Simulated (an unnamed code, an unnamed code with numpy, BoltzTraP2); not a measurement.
# NaTlF2 (invented, alpha-NaFeO2 type): deformation potentials from strained cells, part 2 of 2

What does a small strain do to the gap and valleys of NaTlF2 (invented, alpha-NaFeO2 type)? The cell was relaxed beforehand at this level; its volume lies 0.7 % over that of the starting entry.

unnamed code; DFT PBE, scalar-relativistic, plane waves, PAW.

So far. Step 5 (Strained cell: uniform, -0.5 %): The pressure is 0.54 GPa.

## Step 8: Strained cell: along z, +0.5 %

A stretch along z gives the potentials and stresses for that axis.

The cell differs from the one that the last finished run ended in (a 6.573 → 6.605 Å, b 6.573 → 6.605 Å, c 6.575 → 6.605 Å).

input.yaml reads:

```yaml
crystal:
  lattice:
    - [1.7997222304, 1.0390701142, 6.2692696832]
    - [-1.7997222304, 1.0390701142, 6.2692696832]
    - [0.0, -2.0781402284, 6.2692696832]
  atoms:
    - { symbol: Na, position: [1.0, 0.0, 0.0] }
    - { symbol: Tl, position: [0.5, 0.5, 0.5] }
    - { symbol: F, position: [0.2659761071, 0.2659761071, 0.2659761071] }
    - { symbol: F, position: [0.7340238929, 0.7340238929, 0.7340238929] }
kpoints:
  mp_grid: { grid: [6, 6, 6] }
hamiltonian:
  xc: pbe
scf:
  occupations: { method: gaussian, width: 0.01 }
  n_extra_bands: 7
output:
  forces: true
  stress: true
  eigenvalues: true
  eigenstates:
    kpoints:
      - [0.0, 0.5, 0.5]
      - [0.5, 0.0, 0.5]
      - [0.5, 0.5, 0.0]
      - [0.5, 0.5, 0.5]
      - [-0.105206943, -0.459932083, 0.166372089]
      - [-0.105206943, 0.166372089, -0.459932083]
      - [-0.459932083, -0.105206943, 0.166372089]
      - [0.166372089, -0.105206943, -0.459932083]
      - [-0.459932083, 0.166372089, -0.105206943]
      - [0.166372089, -0.459932083, -0.105206943]
  write_potential: true
  volumetric_format: npy
relax:
  adjacent_minimum: "off"
  f_tol: 0.002
  max_steps: 30
```

Run with:

```sh
> dft run input.yaml --threads 2 --pin off --max-ram 5120MiB --backend cpu --events-out ev --progress --plain --runs-dir out
```

Numbers of over 12 decimals in the logs are rounded to 6 here.

What it wrote:

```text
[...]
Crystal: 4 atoms, lattice volume = 70.343 Å³
Basis set: ecut = 420 eV, 1341 PW (Γ), FFT grids on a1−a2, a2, −a2+a3, exchange–correlation on 50×90×50 points (8 copies of the dense FFT grid, shifted against one another)
Bands: 25, of which v1, the nominal top of the filled ones, is band 18 counted from 1 (17 counted from 0)
Symmetry: 12 space group operations
[...]
--- Relaxed structure (3 steps of the walk, 3 accepted, 0 SCFs on fresh bases) ---
  F+E_penalty+E_count = -14550.40921525 eV   max|allowed force component| = 7.415e-6 eV/Å
  atoms:
    - { symbol: Na, position: [1.0, -5.551115123125783e-17, 0.0] }
    - { symbol: Tl, position: [0.5, 0.5, 0.5] }
    - { symbol: F, position: [0.265854, 0.265854, 0.265854] }
    - { symbol: F, position: [0.734146, 0.734146, 0.734146] }
[key lines of the parts left out:]
SCF converged after 5 iterations
Free energy (F): -14550.409215 eV
Fermi energy:    5.109350 eV
P = ⅓ Tr σ = -0.2006 GPa (-2.006 kbar)
```

Wall time 4.6 s (2 threads of Arm Neoverse V2, shared host); peak memory 0.36 GiB; 8.8 s of CPU time.

From the run's Fermi level; bands 1 to 18 are filled. Levels at the listed points:

| k1 | k2 | k3 | band 16 (eV) | band 17 (eV) | band 18 (eV) | band 19 (eV) | band 20 (eV) | band 21 (eV) |
| --- | --- | --- | --- | --- | --- | --- | --- | --- |
| 0 | 0.5 | 0.5 | -2.899 | -2.894 | -1.75 | 1.412 | 5.54 | 6.933 |
| 0.5 | 0 | 0.5 | -2.899 | -2.894 | -1.75 | 1.412 | 5.54 | 6.933 |
| 0.5 | 0.5 | 0 | -2.899 | -2.894 | -1.75 | 1.412 | 5.54 | 6.933 |
| 0.5 | 0.5 | 0.5 | -2.789 | -2.789 | -1.81 | 2.107 | 8.731 | 8.868 |
| -0.1052 | -0.4599 | 0.1664 | -3.157 | -3.072 | -1.392 | 2.465 | 3.53 | 6.027 |
| -0.1052 | 0.1664 | -0.4599 | -3.157 | -3.072 | -1.392 | 2.465 | 3.53 | 6.027 |
| -0.4599 | -0.1052 | 0.1664 | -3.157 | -3.072 | -1.392 | 2.465 | 3.53 | 6.027 |
| 0.1664 | -0.1052 | -0.4599 | -3.157 | -3.072 | -1.392 | 2.465 | 3.53 | 6.027 |
| -0.4599 | 0.1664 | -0.1052 | -3.157 | -3.072 | -1.392 | 2.465 | 3.53 | 6.027 |
| 0.1664 | -0.4599 | -0.1052 | -3.157 | -3.072 | -1.392 | 2.465 | 3.53 | 6.027 |

## Step 9: Strained cell: along z, -0.5 %

The same strain reversed: the difference of the two runs gives the linear term.

The cell differs from the one that the last finished run ended in (a 6.605 → 6.546 Å, b 6.605 → 6.546 Å, c 6.605 → 6.546 Å, α 31.6 → 31.9°, β 31.6 → 31.9°, γ 31.6 → 31.9°).

input.yaml: that of step 8 with these lines changed.

```diff
@@ -2,5 +2,5 @@
   lattice:
-    - [1.7997222304, 1.0390701142, 6.2692696832]
-    - [-1.7997222304, 1.0390701142, 6.2692696832]
-    - [0.0, -2.0781402284, 6.2692696832]
+    - [1.7997222304, 1.0390701142, 6.2068888904]
+    - [-1.7997222304, 1.0390701142, 6.2068888904]
+    - [0.0, -2.0781402284, 6.2068888903]
   atoms:
```

What it wrote:

```text
[...]
Crystal: 4 atoms, lattice volume = 69.643 Å³
Basis set: ecut = 420 eV, 1329 PW (Γ), FFT grids on a1−a2, a2, −a2+a3, exchange–correlation on 50×90×50 points (8 copies of the dense FFT grid, shifted against one another)
Bands: 25, of which v1, the nominal top of the filled ones, is band 18 counted from 1 (17 counted from 0)
Symmetry: 12 space group operations
[...]
--- Relaxed structure (3 steps of the walk, 3 accepted, 0 SCFs on fresh bases) ---
  F+E_penalty+E_count = -14550.40914248 eV   max|allowed force component| = 1.530e-5 eV/Å
  atoms:
    - { symbol: Na, position: [1.000000, -1.1102230246251565e-16, -5.551115123125783e-17] }
    - { symbol: Tl, position: [0.500000, 0.500000, 0.500000] }
    - { symbol: F, position: [0.266110, 0.266110, 0.266110] }
    - { symbol: F, position: [0.733890, 0.733890, 0.733890] }
[key lines of the parts left out:]
SCF converged after 5 iterations
Free energy (F): -14550.409142 eV
Fermi energy:    5.242821 eV
P = ⅓ Tr σ = 0.1943 GPa (1.943 kbar)
```

Run time: 4.8 s. Hardware: 2 threads; peak memory 0.36 GiB.

From the run's Fermi level; bands 1 to 18 are filled. Levels at the listed points:

```csv
k1,k2,k3,band 16 (eV),band 17 (eV),band 18 (eV),band 19 (eV),band 20 (eV),band 21 (eV)
0,0.5,0.5,-2.949,-2.94,-1.759,1.417,5.521,6.93
0.5,0,0.5,-2.949,-2.94,-1.759,1.417,5.521,6.93
0.5,0.5,0,-2.949,-2.94,-1.759,1.417,5.521,6.93
0.5,0.5,0.5,-2.847,-2.847,-1.825,2.081,8.869,8.93
-0.1052,-0.4599,0.1664,-3.208,-3.12,-1.396,2.473,3.535,6.008
-0.1052,0.1664,-0.4599,-3.208,-3.12,-1.396,2.473,3.535,6.008
-0.4599,-0.1052,0.1664,-3.208,-3.12,-1.396,2.473,3.535,6.008
0.1664,-0.1052,-0.4599,-3.208,-3.12,-1.396,2.473,3.535,6.008
-0.4599,0.1664,-0.1052,-3.208,-3.12,-1.396,2.473,3.535,6.008
0.1664,-0.4599,-0.1052,-3.208,-3.12,-1.396,2.473,3.535,6.008
```

## Step 10: Deformation potentials

Levels of different cells share no zero. Differences between bands need none; single edges are taken against a deep semicore band.

This step: DFT PBE, scalar-relativistic, plane waves, PAW (unnamed code with numpy post-processing).

Numbers from this step:

* modulus for uniform scaling (Voigt): 34.9 GPa
* conduction volume potential: 3.6 eV, from the deepest semicore band
* valence volume potential: 0.762 eV, from the deepest semicore band
* longitudinal constants: 51.6, 51.6, 66.6 GPa, along x, y and z of the run's Cartesian frame, ions relaxed
* effective acoustic potentials: 5.08, 1.78 eV, electrons and holes, as the scattering model takes them: the volume part, with a shear part where a uniaxial potential or b and d were obtained; below cubic symmetry the r.m.s. over the strain directions that were run, each counted once
* bulk modulus: 34 GPa
* volume deformation potential of the gap: 2.838 eV, dE_gap/dlnV
* pressure coefficient of the gap: -105.7 meV/GPa

Central differences at +-0.005; hydro per unit volume strain; mean over a degenerate set; potential at the nuclei: smooth potential under a Gaussian of 0.2 Å, mean over atoms; neither reference gives absolute potentials. Deformation, by row:

| strain | band | point | kx (Å⁻¹) | ky (Å⁻¹) | kz (Å⁻¹) | dE/d(strain), from the electrostatic potential at the nuclei (eV) | the same from the deepest semicore band (eV) | lowest branch less the mean (eV) | highest branch less the mean (eV) |
| --- | --- | --- | --- | --- | --- | --- | --- | --- | --- |
| hydro | conduction | F | 0.873 | 0.504 | -0.336 | - | 3.6 | - | - |
| hydro | conduction | T | 0 | 0 | -0.504 | - | 1.412 | - | - |
| hydro | valence | (0.11,0.46,-0.17) | 0.619 | -0.905 | -0.134 | - | 0.762 | - | - |
| xx | conduction | F | 0.873 | 0.504 | -0.336 | - | 6.755 | - | - |
| xx | conduction | F | 0 | -1.008 | -0.336 | - | 6.934 | - | - |
| xx | conduction | T | 0 | 0 | -0.504 | - | 1.863 | - | - |
| xx | valence | (0.11,0.46,-0.17) | 0.619 | -0.905 | -0.134 | - | 1.946 | - | - |
| xx | valence | (0.11,0.46,-0.17) | -0.474 | 0.989 | -0.134 | - | 2.42 | - | - |
| xx | valence | (0.11,0.46,-0.17) | -1.093 | -0.084 | -0.134 | - | 1.861 | - | - |
| zz | conduction | F | 0.873 | 0.504 | -0.336 | - | -2.273 | - | - |
| zz | conduction | T | 0 | 0 | -0.504 | - | 0.777 | - | - |
| zz | valence | (0.11,0.46,-0.17) | 0.619 | -0.905 | -0.134 | - | -1.41 | - | - |

One per cent more volume, by uniform scaling, moves the gap of 2.81 eV by +28 meV.

## Step 11: What came out

| Item | Value |
| --- | --- |
| modulus for uniform scaling (Voigt) | 34.9 GPa |
| conduction volume potential | 3.6 eV, from the deepest semicore band |
| valence volume potential | 0.762 eV, from the deepest semicore band |
| longitudinal constants | 51.6, 51.6, 66.6 GPa, along x, y and z of the run's Cartesian frame, ions relaxed |
| effective acoustic potentials | 5.08, 1.78 eV, electrons and holes, as the scattering model takes them: the volume part, with a shear part where a uniaxial potential or b and d were obtained; below cubic symmetry the r.m.s. over the strain directions that were run, each counted once |
| bulk modulus | 34 GPa |
| volume deformation potential of the gap | 2.838 eV, dE_gap/dlnV |
| pressure coefficient of the gap | -105.7 meV/GPa |

The gap changes by 2.84 eV per unit of uniform volume strain, and by -106 meV per GPa of hydrostatic pressure. Uniform shrinking of the cell narrows the gap. Pressure strains the axes unevenly, so the pressure coefficient follows from the strain along each axis and is not the volume potential over the bulk modulus. Differences between bands need no reference. Shifts of a single edge depend on the reference, and the one used here is not absolute. Spin–orbit coupling is left out, which can shift and split bands of the heavier elements. The structure was built on a prototype and is not known to exist; its stability against other structures was not tested. A valley off the symmetry points is so flat that its masses mean little at room temperature. Heavy hole masses rest on level differences of a few meV, which the changing plane-wave count disturbs at this cutoff; they can be off by a quarter. Below cubic symmetry pressure strains the axes unequally, so the pressure coefficient is built from the potentials along the axes and differs from −a/B.

[Launcher and loader lines and one remark on files are left out of these logs.]

[Logs are printed without paths, hosts, clocks, repeated set-up lines and the standing remarks that a program may print on its own settings, such as how far it seeks lower states.]

[Hosts, paths, dates, database ids (printed as entryN), source tags and the programs' standing remarks are cut or masked in the printed files.]
